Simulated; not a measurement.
## A single-molecule junction: (CH2)6 chain with thiolate ends, between Au (111) faces with adatoms: transmission between the leads

DFT PBE, plane waves, PAW; transmission of a junction between electrodes.

The cell is now read as a scatterer between two semi-infinite leads, named by two sites one period apart. The scattering states in its self-consistent potential are matched to the leads' states at each energy. A mesh across the current samples the surface zone of the faces.

input.yaml reads:

```yaml
crystal:
  lattice:
    - [8.8246926292, 0.0, 0.0]
    - [4.4123463146, 7.6424079975, 0.0]
    - [0.0, 0.0, 33.1838060579]
  atoms:
    - { symbol: Au, position: [0.722222222, 0.722222222, 0.0] }
    - { symbol: Au, position: [0.722222222, 0.055555556, 0.0] }
    - { symbol: Au, position: [0.722222222, 0.388888889, 0.0] }
    - { symbol: Au, position: [0.055555556, 0.722222222, 0.0] }
    - { symbol: Au, position: [0.055555556, 0.055555556, 0.0] }
    - { symbol: Au, position: [0.055555556, 0.388888889, 0.0] }
    - { symbol: Au, position: [0.388888889, 0.722222222, 0.0] }
    - { symbol: Au, position: [0.388888889, 0.055555556, 0.0] }
    - { symbol: Au, position: [0.388888889, 0.388888889, 0.0] }
    - { symbol: Au, position: [0.833333333, 0.833333333, 0.072377988] }
    - { symbol: Au, position: [0.833333333, 0.166666667, 0.072377988] }
    - { symbol: Au, position: [0.833333333, 0.5, 0.072377988] }
    - { symbol: Au, position: [0.166666667, 0.833333333, 0.072377988] }
    - { symbol: Au, position: [0.166666667, 0.166666667, 0.072377988] }
    - { symbol: Au, position: [0.166666667, 0.5, 0.072377988] }
    - { symbol: Au, position: [0.5, 0.833333333, 0.072377988] }
    - { symbol: Au, position: [0.5, 0.166666667, 0.072377988] }
    - { symbol: Au, position: [0.5, 0.5, 0.072377988] }
    - { symbol: Au, position: [0.944444444, 0.944444444, 0.144755976] }
    - { symbol: Au, position: [0.944444444, 0.277777778, 0.144755976] }
    - { symbol: Au, position: [0.944444444, 0.611111111, 0.144755976] }
    - { symbol: Au, position: [0.277777778, 0.944444444, 0.144755976] }
    - { symbol: Au, position: [0.277777778, 0.277777778, 0.144755976] }
    - { symbol: Au, position: [0.277777778, 0.611111111, 0.144755976] }
    - { symbol: Au, position: [0.611111111, 0.944444444, 0.144755976] }
    - { symbol: Au, position: [0.611111111, 0.277777778, 0.144755976] }
    - { symbol: Au, position: [0.611111111, 0.611111111, 0.144755976] }
    - { symbol: Au, position: [0.055555556, 0.055555556, 0.217133964] }
    - { symbol: Au, position: [0.055555556, 0.388888889, 0.217133964] }
    - { symbol: Au, position: [0.055555556, 0.722222222, 0.217133964] }
[... 58 atom lines left out ...]
    - { symbol: Au, position: [0.944444444, 0.611111111, 0.927622012] }
    - { symbol: Au, position: [0.944444444, 0.944444444, 0.927622012] }
    - { symbol: Au, position: [0.944444444, 0.277777778, 0.927622012] }
    - { symbol: Au, position: [0.277777778, 0.611111111, 0.927622012] }
    - { symbol: Au, position: [0.277777778, 0.944444444, 0.927622012] }
    - { symbol: Au, position: [0.277777778, 0.277777778, 0.927622012] }
kpoints:
  mp_grid: { grid: [4, 4, 1] }
scf:
  occupations: { method: fermi_dirac, width: 0.1 }
hamiltonian:
  xc: pbe
output:
  transmission:
    leads: [[85, 0]]
    e_range: [-1.54, 1.54]
    de: 0.035
    kmesh: [6, 6]
  dos: { projected: true, e_range: [-5, 4] }
  write_potential: true
  write_density: true
  volumetric_format: npy
  elf: true
```

Atom lines that are left out differ too.

The run is started by

```
$ dft run input.yaml --threads 16 --pin off --max-ram 61440MiB --backend cuda --events-out ev --progress --plain --runs-dir out
```

Q: Predict the transmission against energy.

Where no state propagates through the middle region, electrons only tunnel, and the transmission drops by orders of magnitude.

The planar mean of the electrostatic potential energy, less the Fermi level oscillates, so the rows of the table below give means over windows of 2.36 Å about each position, cut where the curve ends. Its maxima inside the range that stand out by 2 % of the span (Å: eV): 1.3: 0.594, 3.5: 0.853, 5.9: 0.715, 10.5: 4.79, 13.1: 4.59, 15.3: 4.46, 17.7: 4.50, 20.2: 4.86, 24.8: 0.969, 27.1: 0.897, 29.6: 0.841, 32.0: 0.907. Its minima: 2.4: -16.2, 4.9: -16.2, 7.2: -16.0, 12.1: 2.37, 14.3: 2.73, 16.4: 1.96, 18.7: 2.65, 23.6: -16.0, 26.1: -15.9, 28.5: -16.1, 30.7: -16.

By hand: the program gives 1.0220 × 10^11 S/m² over the cell's cross-section of 67.44 Å² = 6.744 × 10^-19 m², so one cell conducts 6.893 × 10^-8 S. Divided by G0 = 2e²/h = 7.748 × 10^-5 S this is 8.9e-4 G0, a resistance of 14508 kΩ.

This step gave:

```yaml
transmission_at_the_energy_nearest_the_fermi_level_one_spin: 5.26e-4
step_of_the_lead_s_hamiltonian: 22.1 meV
conductance_of_the_junction: 8.90e-4 G₀
conductance_of_the_bulk_lead_a_3x3_cell_mean_over_the_mesh: 7.243 G₀
channels_of_the_bulk_lead_one_spin_mean_over_the_mesh: 7.25
```

The transmission, one spin by energy, zero at the Fermi level:

energy (eV), transmission, one spin and a bar:
```
    -1.54     0.0010 ##
    -1.47     0.0009 #
    -1.36     0.0015 ##
    -1.29     0.0018 ###
    -1.19     0.0018 ###
    -1.12     0.0016 ###
    -1.05     0.0014 ##
    -0.94     0.0011 ##
    -0.88     0.0010 ##
    -0.81     0.0009 #
    -0.70     0.0010 ##
    -0.63     0.0013 ##
    -0.53     0.0030 #####
    -0.46     0.0077 ############
    -0.39     0.0189 ##############################
    -0.28     0.0085 ##############
    -0.21     0.0030 #####
    -0.14     0.0074 ############
    -0.04     0.0006 #
     0.00     0.0005 #
     0.04     0.0006 #
     0.10     0.0080 #############
     0.14     0.0004 #
     0.21     0.0002 
     0.28     0.0002 
     0.39     0.0001 
     0.46     0.0001 
     0.53     0.0008 #
     0.63     0.0001 
     0.70     0.0002 
     0.81     0.0001 
     0.88     0.0001 
     0.94     0.0000 
     1.05     0.0001 
     1.12     0.0001 
     1.19     0.0001 
     1.29     0.0001 
     1.36     0.0000 
     1.47     0.0000 
     1.54     0.0000
```

The open channels of the lead, one spin by energy, zero at the Fermi level:

energy (eV), open channels of the lead, one spin and a bar from the least value:
```
    -1.54       4.69 
    -1.47       4.69 
    -1.36       5.19 #####
    -1.29       5.19 #####
    -1.19       5.53 ########
    -1.12       5.53 ########
    -1.05       5.86 ###########
    -0.94       6.03 ############
    -0.88       6.03 ############
    -0.81       6.03 ############
    -0.70       6.08 #############
    -0.63       6.08 #############
    -0.53       6.42 ################
    -0.46       6.42 ################
    -0.39       6.75 ###################
    -0.28       7.42 #########################
    -0.21       7.25 ########################
    -0.14       7.25 ########################
    -0.04       7.25 ########################
     0.00       7.25 ########################
     0.04       7.25 ########################
     0.14       7.25 ########################
     0.21       7.25 ########################
     0.28       7.25 ########################
     0.39       7.25 ########################
     0.46       7.25 ########################
     0.53       7.42 #########################
     0.63       7.75 ############################
     0.70       7.92 ##############################
     0.81       7.92 ##############################
     0.88       7.92 ##############################
     0.94       7.92 ##############################
     1.05       7.92 ##############################
     1.12       7.92 ##############################
     1.19       7.83 #############################
     1.29       7.83 #############################
     1.36       7.50 ##########################
     1.47       7.83 #############################
     1.54       7.83 #############################
```

Transmission over wavevector across the current, first component and second component. At 0.0000 eV from the Fermi level, one spin.

Values in units of 1e-3, 6 rows by 6 columns:
```
0.4 0.4 0.5 0.5 0.5 0.5
0.4 0.5 0.5 1.0 0.9 0.5
0.4 0.5 0.8 0.3 0.8 0.5
0.4 0.5 0.9 1.0 0.5 0.5
0.4 0.5 0.5 0.5 0.5 0.4
0.4 0.4 0.5 0.5 0.5 0.4
```
Columns: wavevector across the current, first component (fraction of b1) from -0.5 to 0.333; rows upwards: second component (fraction of b2) from -0.5 to 0.333.

Planar mean of the electrostatic potential energy, less the Fermi level against z; means over each step:

```
z (Å)  planar mean of the electrostatic potential energy, less the Fermi level (eV)
 1.18                                                                         -7.69
 3.54                                                                         -7.72
 5.90                                                                         -7.64
 8.26                                                                         -3.23
10.62                                                                          3.84
12.98                                                                          3.46
15.34                                                                          3.35
17.70                                                                          3.43
20.06                                                                          3.95
22.42                                                                         -2.45
24.78                                                                         -7.65
27.14                                                                         -7.70
29.50                                                                         -7.70
31.86                                                                         -7.69
```

Measured cost: 8.1 min on 1 × NVIDIA GB200 with 16 threads of Arm Neoverse V2, shared host (SCF, transmission and DOS, PBE, H6Au37C3S, 94 atoms, k-mesh 4×4×1, cutoff 420 eV).

[Logs are printed without paths, hosts, clocks, repeated set-up lines and the standing remarks that a program may print on its own settings, such as how far it seeks lower states.]

[Hosts, paths, dates, database ids (printed as entryN), source tags and the programs' standing remarks are cut or masked in the printed files.]
